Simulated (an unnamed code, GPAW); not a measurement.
# Dielectric function and optical constants of BaHg2N2 (model structure)

Aim: the dielectric function of BaHg2N2 (model structure), and the optical constants that follow from it. The structure is a model built here, which may or may not match a known phase. It was built so: All Cd replaced by Hg and P replaced by N in the P-3m1 structure of BaCd2P2. The cell is first relaxed with the unnamed code.

Main program and level: GPAW 26.7.0; DFT, RPBE, plane-wave PAW (GPAW data sets), scalar-relativistic, RPA, optical limit.

**1. The structure**

Symmetry: P-3m1, No. 164, trigonal system. The conventional cell has a = 3.903 Å, b = 3.903 Å, c = 6.697 Å, α = 90.00°, β = 90.00°, γ = 120.00°. Nearest to Hg lie 4 N at 2.35 to 2.42 Å. Nearest to Ba lie 6 N at 2.88 Å. N has 4 Hg at 2.35 to 2.42 Å and 3 Ba at 2.88 Å nearest. All Cd replaced by Hg and P replaced by N in the P-3m1 structure of BaCd2P2. Farther neighbours and most contacts between anions are not listed.

**2. Relaxation**

Spectra hang on bond lengths, so the cell is first brought to its minimum.

This step: DFT, RPBE, plane-wave PAW, default files, scalar-relativistic, relaxation (unnamed code).

input.yaml

```yaml
crystal:
  lattice:
    - [3.9025087308, 2.9e-09, 0.0]
    - [-1.9512543679, 3.3796716979, 0.0]
    - [0.0, 0.0, 6.6972471]
  atoms:
    - { symbol: Hg, position: [0.3333333333, 0.6666666667, 0.63031196] }
    - { symbol: Hg, position: [0.6666666667, 0.3333333333, 0.36968804] }
    - { symbol: Ba, position: [0.0, 0.0, 0.0] }
    - { symbol: "N", position: [0.3333333333, 0.6666666667, 0.26842855] }
    - { symbol: "N", position: [0.6666666667, 0.3333333333, 0.73157145] }
kpoints:
  mp_grid: { grid: [7, 7, 4] }
scf:
  occupations: { method: fermi_dirac, width: 0.05 }
hamiltonian:
  xc: rpbe
output:
  forces: true
  stress: true
relax:
  f_tol: 0.02
  max_steps: 50
  cell: {}
```

Started as:

```bash
> dft run input.yaml --threads 1 --pin off --max-ram 4096MiB --backend cpu --events-out ev --progress --plain --runs-dir out
```

Numbers of over 12 decimals in the logs are rounded to 6 here.

Log:

```text
Engine: dft, aarch64-unknown-linux-gnu
Pseudopotentials: kind: paw
Pseudopotential: Hg, paw, valence charge 20, recommended cutoff 420 eV (normal), Hg.paw
Pseudopotential: Ba, paw, valence charge 10, recommended cutoff 420 eV (normal), Ba.paw
Pseudopotential: N, paw, valence charge 5, recommended cutoff 420 eV (normal), N.paw
Functional definition: RPBE
  parameter kappa = 0.804
  parameter beta = 0.066725
  exchange = rpbe_x(kappa = kappa, mu = beta*pi^2/3)
  correlation = pbe_c(beta = beta)
Crystal: 5 atoms, lattice volume = 88.331 Å³
Basis set: ecut = 420 eV, 1727 PW (Γ), exchange–correlation on 54×54×90 points (8 copies of the dense FFT grid, shifted against one another)
Bands: 36, of which v1, the nominal top of the filled ones, is band 30 counted from 1 (29 counted from 0)
Symmetry: 12 space group operations
Space group: P-3m1 (ITA 164), of the structure as read, at distance tolerance 4.5e-5 Å
k-points: 28 of 196
Non-local potential: Hg, projectors of the file, l = 0: 3, l = 1: 2, l = 2: 2, l = 3: 1
Non-local potential: Ba, projectors of the file, l = 0: 3, l = 1: 2, l = 2: 2, l = 3: 2
Non-local potential: N, projectors of the file, l = 0: 2, l = 1: 2, l = 2: 1
PAW form: soft (Blöchl's): semilocal exchange-correlation on the pseudo side does not see the compensation charge
PAW frozen core: Hg, regenerated for the run's functional, and the local potential with it (the file was generated under x = pbe(κ = 0.804, μ = 0.219515), c = pbe(β = 0.066725))
PAW frozen core: Ba, regenerated for the run's functional, and the local potential with it (the file was generated under x = pbe(κ = 0.804, μ = 0.219515), c = pbe(β = 0.066725))
PAW frozen core: N, regenerated for the run's functional, and the local potential with it (the file was generated under x = pbe(κ = 0.804, μ = 0.219515), c = pbe(β = 0.066725))
PAW one-centre angular grid: Hg, 590 points (default); XC on 64 Gauss nodes
PAW one-centre angular grid: Ba, 194 points (default); XC on 64 Gauss nodes
PAW one-centre angular grid: N, 110 points (default); XC on 64 Gauss nodes
Initial density: superposition of atomic densities (neutral atoms: chi_scale 0, normalization atom), corrected by the library's trained network
Initial wavefunctions: pseudopotential atomic-orbital guess
Functional: x = rpbe, c = pbe(β = 0.066725)
SCF iter   1: F=—  HF=-34383.262415 eV  |F-HF|=—  |Δ(HF+E_count)|=         —  Δρ=4.11e-3  dr2=2.01e-2  ethr=1.77e-3  ⟨swp⟩=7.7  Hψ=4511  notcnv=0
preconditioner: auto → Kerker (q_TF=auto, 2.558 Å⁻¹)  [metal: Δε(μ)=0.041 eV  Ē_g=10.699 eV  σ=0.050 eV  W_gap=0.20  n_scr=22 (ndim 8)  ℏωp=25.6 eV  f_vac=0.008  D(μ)=0.32/eV (n_scr^D=0)]
SCF iter   2: F=—  HF=-34383.259230 eV  |F-HF|=—  |Δ(HF+E_count)|=   3.18e-3  Δρ=2.01e-3  dr2=5.08e-3  ethr=3.35e-5  ⟨swp⟩=2.7  Hψ=2003  notcnv=0  defer=3
SCF iter   3: F=—  HF=-34383.258567 eV  |F-HF|=—  |Δ(HF+E_count)|=   6.64e-4  Δρ=6.14e-4  dr2=7.60e-4  ethr=8.47e-6  ⟨swp⟩=2.1  Hψ=1528  notcnv=0  defer=3
SCF iter   4: F=—  HF=-34383.258519 eV  |F-HF|=—  |Δ(HF+E_count)|=   4.79e-5  Δρ=2.02e-4  dr2=5.40e-5  ethr=1.27e-6  ⟨swp⟩=2.1  Hψ=1541  notcnv=0  defer=3
SCF iter   5: F=—  HF=-34383.258449 eV  |F-HF|=—  |Δ(HF+E_count)|=   6.97e-5  Δρ=7.81e-5  dr2=8.15e-6  ethr=9.00e-8  ⟨swp⟩=2.0  Hψ=1738  notcnv=0  defer=3
SCF iter   6: F=—  HF=-34383.258463 eV  |F-HF|=—  |Δ(HF+E_count)|=   1.36e-5  Δρ=2.01e-5  dr2=4.91e-7  ethr=1.36e-8  ⟨swp⟩=2.0  Hψ=1705  notcnv=0  defer=3
SCF iter   7: F=—  HF=-34383.258464 eV  |F-HF|=—  |Δ(HF+E_count)|=   1.35e-6  Δρ=7.12e-6  dr2=1.64e-7  ethr=1.67e-10  ⟨swp⟩=5.9  Hψ=4436  notcnv=0
SCF iter   8: F=-34383.258464 eV  HF=-34383.258464 eV  |F-HF|=2.83e-8  |Δ(HF+E_count)|=   5.79e-8  Δρ=3.31e-6  dr2=3.92e-8  ethr=1.67e-10  ⟨swp⟩=4.2  Hψ=3640  notcnv=0
SCF 1 converged in 8 iterations: F = -34383.258464 eV  dr2 = 3.92e-8
  greatest PAW one-centre occupation: 1.000 electrons in one spin orbital (limit 2), on the Hg atom at site 1 (counted from 0), in its partial waves of l = 0
relax step   1: F+E_penalty+E_count = -34383.25846406 eV  Δ(F+E_penalty+E_count) = +0.000e0 eV  max|allowed force component| = 1.162e0 eV/Å  Δτ_max = 0.0000 Å  P = +13.022 GPa  Ω = 88.331 Å³  (8 SCF iters, dr2 threshold 1.00e-7 eV, accepted)
Crystal: 5 atoms, lattice volume = 100.916 Å³
Basis set: ecut = 420 eV, 1967 PW (Γ), exchange–correlation on 54×54×90 points (8 copies of the dense FFT grid, shifted against one another)
Initial density: handed on by an earlier stage of this run
Initial wavefunctions: those handed on with the density
iter 1 solved again at ethr=2.37e-3 eV; its pass at ethr=3.10e-3 eV (dr2=1.42e0 eV) is discarded
SCF iter   1: F=—  HF=-34384.115792 eV  |F-HF|=—  |Δ(HF+E_count)|=         —  Δρ=2.23e-2  dr2=1.42e0  ethr=2.37e-3  ⟨swp⟩=1.5  Hψ=6266  notcnv=0
preconditioner: auto → LDOS  [insulator: Δε(μ)=0.115 eV  Ē_g=10.289 eV  σ=0.050 eV  W_gap=0.52  n_scr=22 (ndim 8)  ℏωp=24.0 eV  f_vac=0.030  D(μ)=0.49/eV (n_scr^D=2)  ε∞_Penn≈6.4  β→1.0]
SCF iter   2: F=—  HF=-34385.014362 eV  |F-HF|=—  |Δ(HF+E_count)|=   8.99e-1  Δρ=3.66e-2  dr2=5.34e0  ethr=2.37e-3  ⟨swp⟩=4.9  Hψ=2808  notcnv=0  defer=14  recentre
SCF iter   3: F=—  HF=-34383.810903 eV  |F-HF|=—  |Δ(HF+E_count)|=    1.20e0  Δρ=3.08e-3  dr2=1.84e-2  ethr=2.37e-3  ⟨swp⟩=3.9  Hψ=2296  notcnv=0  defer=33
SCF iter   4: F=—  HF=-34383.803172 eV  |F-HF|=—  |Δ(HF+E_count)|=   7.73e-3  Δρ=1.39e-3  dr2=1.62e-3  ethr=3.06e-5  ⟨swp⟩=3.3  Hψ=2813  notcnv=0  defer=32
SCF iter   5: F=—  HF=-34383.803094 eV  |F-HF|=—  |Δ(HF+E_count)|=   7.83e-5  Δρ=3.61e-4  dr2=4.41e-5  ethr=2.70e-6  ⟨swp⟩=2.1  Hψ=1700  notcnv=0  defer=32
SCF iter   6: F=—  HF=-34383.803221 eV  |F-HF|=—  |Δ(HF+E_count)|=   1.28e-4  Δρ=6.03e-5  dr2=2.90e-6  ethr=7.34e-8  ⟨swp⟩=2.1  Hψ=1816  notcnv=0  defer=32
SCF iter   7: F=-34383.803225 eV  HF=-34383.803226 eV  |F-HF|=1.98e-7  |Δ(HF+E_count)|=   4.12e-6  Δρ=1.62e-5  dr2=2.63e-7  ethr=8.33e-10  ⟨swp⟩=5.9  Hψ=4873  notcnv=0
SCF 2 converged in 7 iterations: F = -34383.803225 eV  dr2 = 2.63e-7
relax step   2: F+E_penalty+E_count = -34383.80322534 eV  Δ(F+E_penalty+E_count) = -5.448e-1 eV  max|allowed force component| = 3.208e-1 eV/Å  Δτ_max = 0.0942 Å  P = -0.601 GPa  Ω = 100.916 Å³  energy of the carried Pulay correction = -1.514e-2 eV  (7 SCF iters, dr2 threshold 5.00e-7 eV, accepted)
Crystal: 5 atoms, lattice volume = 99.688 Å³
Basis set: ecut = 420 eV, 1955 PW (Γ), exchange–correlation on 54×54×90 points (8 copies of the dense FFT grid, shifted against one another)
iter 1 solved again at ethr=1.28e-5 eV; its pass at ethr=3.10e-3 eV (dr2=7.68e-3 eV) is discarded
SCF iter   1: F=—  HF=-34383.835703 eV  |F-HF|=—  |Δ(HF+E_count)|=         —  Δρ=3.46e-3  dr2=7.90e-3  ethr=1.28e-5  ⟨swp⟩=3.5  Hψ=5635  notcnv=0
preconditioner: auto → LDOS  [metal: Δε(μ)=0.100 eV  Ē_g=10.047 eV  σ=0.050 eV  W_gap=0.46  n_scr=22 (ndim 8)  ℏωp=24.1 eV  f_vac=0.021  D(μ)=0.52/eV (n_scr^D=2)  β→1.0]
SCF iter   2: F=—  HF=-34383.837717 eV  |F-HF|=—  |Δ(HF+E_count)|=   2.01e-3  Δρ=3.04e-3  dr2=1.37e-2  ethr=1.28e-5  ⟨swp⟩=3.0  Hψ=2034  notcnv=0
SCF iter   3: F=—  HF=-34383.834702 eV  |F-HF|=—  |Δ(HF+E_count)|=   3.01e-3  Δρ=6.94e-4  dr2=7.66e-4  ethr=1.28e-5  ⟨swp⟩=2.5  Hψ=1866  notcnv=0
SCF iter   4: F=—  HF=-34383.834561 eV  |F-HF|=—  |Δ(HF+E_count)|=   1.41e-4  Δρ=1.69e-4  dr2=5.16e-5  ethr=1.28e-6  ⟨swp⟩=2.1  Hψ=1780  notcnv=0
SCF iter   5: F=—  HF=-34383.834654 eV  |F-HF|=—  |Δ(HF+E_count)|=   9.35e-5  Δρ=5.38e-5  dr2=3.59e-6  ethr=8.60e-8  ⟨swp⟩=2.0  Hψ=1805  notcnv=0
SCF iter   6: F=-34383.834655 eV  HF=-34383.834655 eV  |F-HF|=1.59e-7  |Δ(HF+E_count)|=   5.60e-7  Δρ=1.58e-5  dr2=1.61e-7  ethr=8.33e-10  ⟨swp⟩=4.7  Hψ=5033  notcnv=0
SCF 3 converged in 6 iterations: F = -34383.834655 eV  dr2 = 1.61e-7
relax step   3: F+E_penalty+E_count = -34383.83465521 eV  Δ(F+E_penalty+E_count) = -3.143e-2 eV  max|allowed force component| = 1.444e-1 eV/Å  Δτ_max = 0.0494 Å  P = +0.021 GPa  Ω = 99.688 Å³  energy of the carried Pulay correction = -1.375e-2 eV  (6 SCF iters, dr2 threshold 5.00e-7 eV, accepted)
[... from here on, the SCF cycles and remarks between the steps are left out ...]
relax step   4: F+E_penalty+E_count = -34383.84110141 eV  Δ(F+E_penalty+E_count) = -6.446e-3 eV  max|allowed force component| = 1.253e-1 eV/Å  Δτ_max = 0.0431 Å  P = -1.006 GPa  Ω = 100.987 Å³  energy of the carried Pulay correction = -1.522e-2 eV  (6 SCF iters, dr2 threshold 5.00e-7 eV, accepted)
relax step   5: F+E_penalty+E_count = -34383.84937668 eV  Δ(F+E_penalty+E_count) = -8.275e-3 eV  max|allowed force component| = 4.314e-2 eV/Å  Δτ_max = 0.0112 Å  P = -0.131 GPa  Ω = 99.696 Å³  energy of the carried Pulay correction = -1.376e-2 eV  (5 SCF iters, dr2 threshold 5.00e-7 eV, accepted)
relax step   6: F+E_penalty+E_count = -34383.85051367 eV  Δ(F+E_penalty+E_count) = -1.137e-3 eV  max|allowed force component| = 2.001e-2 eV/Å  Δτ_max = 0.0066 Å  P = -0.009 GPa  Ω = 99.558 Å³  energy of the carried Pulay correction = -1.360e-2 eV  (6 SCF iters, dr2 threshold 1.30e-7 eV, accepted)
relax step   7: F+E_penalty+E_count = -34383.85064402 eV  Δ(F+E_penalty+E_count) = -1.304e-4 eV  max|allowed force component| = 3.506e-4 eV/Å  Δτ_max = 0.0052 Å  P = +0.000 GPa  Ω = 99.568 Å³  energy of the carried Pulay correction = -1.361e-2 eV  (6 SCF iters, dr2 threshold 2.50e-8 eV, accepted)
relax step   8: F+E_penalty+E_count = -34383.87358980 eV  Δ(F+E_penalty+E_count) = -2.295e-2 eV  max|allowed force component| = 1.675e-3 eV/Å  Δτ_max = 0.0000 Å  P = +0.288 GPa  Ω = 99.568 Å³  stress off target by 3.98e-1 GPa  SCF on the basis re-selected at this cell (its energy is not comparable with the rows above)  (8 SCF iters)
relax step   9: F+E_penalty+E_count = -34383.87361606 eV  Δ(F+E_penalty+E_count) = -2.626e-5 eV  max|allowed force component| = 1.076e-3 eV/Å  Δτ_max = 0.0026 Å  P = +0.020 GPa  Ω = 99.994 Å³  energy of the carried Pulay correction = -4.992e-4 eV  (5 SCF iters, dr2 threshold 3.96e-7 eV, accepted)
relax step  10: F+E_penalty+E_count = -34383.87358345 eV  Δ(F+E_penalty+E_count) = +3.261e-5 eV  max|allowed force component| = 2.810e-4 eV/Å  Δτ_max = 0.0003 Å  P = +0.000 GPa  Ω = 100.028 Å³  energy of the carried Pulay correction = -5.429e-4 eV  (5 SCF iters, dr2 threshold 6.64e-9 eV, accepted)
iter 1 solved again at ethr=1.61e-6 eV; its pass at ethr=3.10e-3 eV (dr2=9.65e-4 eV) is discarded
SCF iter   1: F=—  HF=-34383.873829 eV  |F-HF|=—  |Δ(HF+E_count)|=         —  Δρ=1.35e-4  dr2=4.63e-7  ethr=1.61e-6  ⟨swp⟩=3.1  Hψ=6569  notcnv=0
eigensolver tolerance schedule: the retry pair's looser diagonalisation over-reported the residual by 2083.79 of it (diagonalisation noise at an unbounded share of the residual, at the tolerance the schedule requests for it); recorded, not acted on — ethr = c·dr2/N_el stays at c = 1.0e-1
preconditioner: auto → LDOS  [metal: Δε(μ)=0.075 eV  Ē_g=10.024 eV  σ=0.050 eV  W_gap=0.36  n_scr=22 (ndim 8)  ℏωp=24.1 eV  f_vac=0.019  D(μ)=0.53/eV (n_scr^D=2)  β→1.0]
SCF iter   2: F=—  HF=-34383.874118 eV  |F-HF|=—  |Δ(HF+E_count)|=   2.90e-4  Δρ=1.54e-5  dr2=2.94e-7  ethr=7.72e-10  ⟨swp⟩=3.8  Hψ=2334  notcnv=0
SCF iter   3: F=—  HF=-34383.874118 eV  |F-HF|=—  |Δ(HF+E_count)|=   2.20e-7  Δρ=1.19e-5  dr2=1.68e-7  ethr=4.89e-10  ⟨swp⟩=2.0  Hψ=1619  notcnv=0
SCF iter   4: F=—  HF=-34383.874118 eV  |F-HF|=—  |Δ(HF+E_count)|=   1.44e-7  Δρ=4.74e-6  dr2=2.62e-8  ethr=2.80e-10  ⟨swp⟩=2.0  Hψ=1243  notcnv=0
SCF iter   5: F=—  HF=-34383.874118 eV  |F-HF|=—  |Δ(HF+E_count)|=   2.15e-8  Δρ=1.00e-6  dr2=1.59e-9  ethr=4.37e-11  ⟨swp⟩=2.0  Hψ=1569  notcnv=0
SCF iter   6: F=-34383.874118 eV  HF=-34383.874118 eV  |F-HF|=0.00e0  |Δ(HF+E_count)|=   1.07e-9  Δρ=1.46e-7  dr2=1.81e-11  ethr=1.00e-12  ⟨swp⟩=3.8  Hψ=4589  notcnv=0
SCF 11 converged in 6 iterations: F = -34383.874118 eV  dr2 = 1.81e-11
relax step  11: F+E_penalty+E_count = -34383.87411836 eV  Δ(F+E_penalty+E_count) = -5.349e-4 eV  max|allowed force component| = 1.959e-4 eV/Å  Δτ_max = 0.0000 Å  P = +0.003 GPa  Ω = 100.028 Å³  stress off target by 1.05e-2 GPa  SCF on the basis re-selected at this cell (its energy is not comparable with the rows above)  (6 SCF iters)
basis re-selected at this cell: Δ(F+E_penalty+E_count) = -5.349e-4 eV, ΔP = +0.002 GPa vs the last step (what re-selecting the basis moved, of the pressure what is left beyond the Pulay correction that the steps carried, after the strain that the cell walked since its last selection, with what the two solves' SCF thresholds leave and, on support functions, any second-order correction that the steps lacked; it is no m [...]
SCF converged after 6 iterations
Free energy (F): -34383.874118 eV
Harris-Foulkes:  -34383.874118 eV  (|F-HF|=0.00e0)
Internal energy: -34383.869420 eV  (E = F + TS)
E sigma→0 (E₀):  -34383.871769 eV
Entropy (-TS):   -0.004698 eV (-0.940 meV/atom)
Fermi energy:    11.315373 eV
--- Per-component energies (eV) ---
  E_band       = -848.834184
  E_kinetic    = 1623.869607
  E_local      = -7002.569619  (includes V_loc(G=0)·N_el)
  E_nonlocal   = 292.111494
  E_hartree    = 2998.208793
  E_xc         = -728.022669
  E_vxc        = -809.578936  (∫ρ·V_xc dr)
  E_paw        = -25406.826547  (= ΣΔE_a)
  E_vpaw       = -949.086143  (= ΣTr[D̂ρ^β])
  E_aug_tail   = 0.001998  (compensation charges beyond the density's cutoff)
  E_ewald      = -6160.441161
  E_core_change = -0.201316  (= ΣΔE_core)
  E_smearing   = -0.004698  (= −TS)
  E_closure    = -0.000000  (closes the sum)
  Σ components = -34383.874118   (vs F -34383.874118, Δ=0.00e0)
--- Forces (eV/Å), atoms counted from 1 ---
  atom   1  Hg    -0.00000000     0.00000000    -0.00003983
  atom   2  Hg     0.00000000    -0.00000000     0.00003983
  atom   3  Ba     0.00000000    -0.00000000     0.00000000
  atom   4  N     -0.00000000     0.00000000    -0.00019591
  atom   5  N      0.00000000     0.00000000     0.00019591
  max |Σ_I F_I| component: 2.71e-20 eV/Å
--- Stress (GPa, compression-positive) ---
       -0.001364       0.000000       0.000000
        0.000000      -0.001364      -0.000000
        0.000000      -0.000000       0.010517
  P = ⅓ Tr σ = 0.0026 GPa (0.026 kbar)
--- Relaxed structure (9 steps of the walk, 9 accepted, 2 SCFs on fresh bases) ---
  F+E_penalty+E_count = -34383.87411836 eV   max|allowed force component| = 1.959e-4 eV/Å   (the final SCF, on the basis selected at the relaxed cell)
  cell:  # Å, volume = 100.0282 Å³
    - [4.028505, 2.9867907527661e-9, 1.1879211248531435e-17]
    - [-2.014252, 3.488787, 0]
    - [2.038637669730659e-17, 1.177008007399108e-17, 7.117113]
  atoms:
    - { symbol: Hg, position: [0.333333, 0.666667, 0.646003] }
    - { symbol: Hg, position: [0.666667, 0.333333, 0.353997] }
    - { symbol: Ba, position: [0, 0, 0] }
    - { symbol: N, position: [0.333333, 0.666667, 0.246058] }
    - { symbol: N, position: [0.666667, 0.333333, 0.753942] }
```

Wall time 53 s (1 thread of Arm Neoverse V1, shared host); peak memory 0.41 GiB.

The steps of the relaxation:

```
step  energy less that of the first step (eV)  largest force component (eV/Å)  pressure (GPa)  volume (Å³)
   1                                   0.0000                          1.1620           13.02        88.33
   2                                  -0.5448                          0.3208           -0.60       100.92
   3                                  -0.5762                          0.1444            0.02        99.69
   4                                  -0.5826                          0.1253           -1.01       100.99
   5                                  -0.5909                          0.0431           -0.13        99.70
   6                                  -0.5920                          0.0200           -0.01        99.56
   7                                  -0.5922                          0.0004            0.00        99.57
  8*                                  -0.6151                          0.0017            0.29        99.57
   9                                  -0.6152                          0.0011            0.02        99.99
  10                                  -0.6151                          0.0003            0.00       100.03
 11*                                  -0.6157                          0.0002            0.00       100.03
```

Relaxation steps marked * repeat the geometry before them on a plane-wave basis chosen anew for their cell, so energy and pressure can jump there.

Forces are held to the 12 operations that the run works with; a distortion that breaks them can't arise in this run.

```
conventional cell, symmetrised  before  after   change
                         a (Å)   3.903  4.029   +3.2 %
                         b (Å)   3.903  4.029   +3.2 %
                         c (Å)   6.697  7.117   +6.3 %
              volume (Å³/atom)   17.67  20.01  +13.2 %
```

The atoms that moved most (Å, as changes of fractional coordinates times the final cell):

```
atom     dx     dy      dz  length
  N5  0.000  0.000   0.159   0.159
  N4  0.000  0.000  -0.159   0.159
 Hg1  0.000  0.000   0.112   0.112
 Hg2  0.000  0.000  -0.112   0.112
```

Final coordinates:

```cif
data_structure
_symmetry_space_group_name_H-M 'P 1'
_symmetry_Int_Tables_number 1
_cell_length_a 4.0285
_cell_length_b 4.0285
_cell_length_c 7.1171
_cell_angle_alpha 90.000
_cell_angle_beta 90.000
_cell_angle_gamma 120.000
_cell_volume 100.03
loop_
_atom_site_label
_atom_site_type_symbol
_atom_site_fract_x
_atom_site_fract_y
_atom_site_fract_z
_atom_site_occupancy
Hg1 Hg 0.33333 0.66667 0.64600 1
Hg2 Hg 0.66667 0.33333 0.35400 1
Ba3 Ba 0.00000 0.00000 0.00000 1
N4 N 0.33333 0.66667 0.24606 1
N5 N 0.66667 0.33333 0.75394 1
```

The relaxation ends with a largest force component of 2.0e-4 eV/Å and a pressure of 0.00 GPa.

[end of part 1 of 3]

[Machine, clock and banner lines and Python warnings are left out of the logs.]

[Logs are printed without paths, hosts, clocks, repeated set-up lines and the standing remarks that a program may print on its own settings, such as how far it seeks lower states.]

[Hosts, paths, dates, database ids (printed as entryN), source tags and the programs' standing remarks are cut or masked in the printed files.]
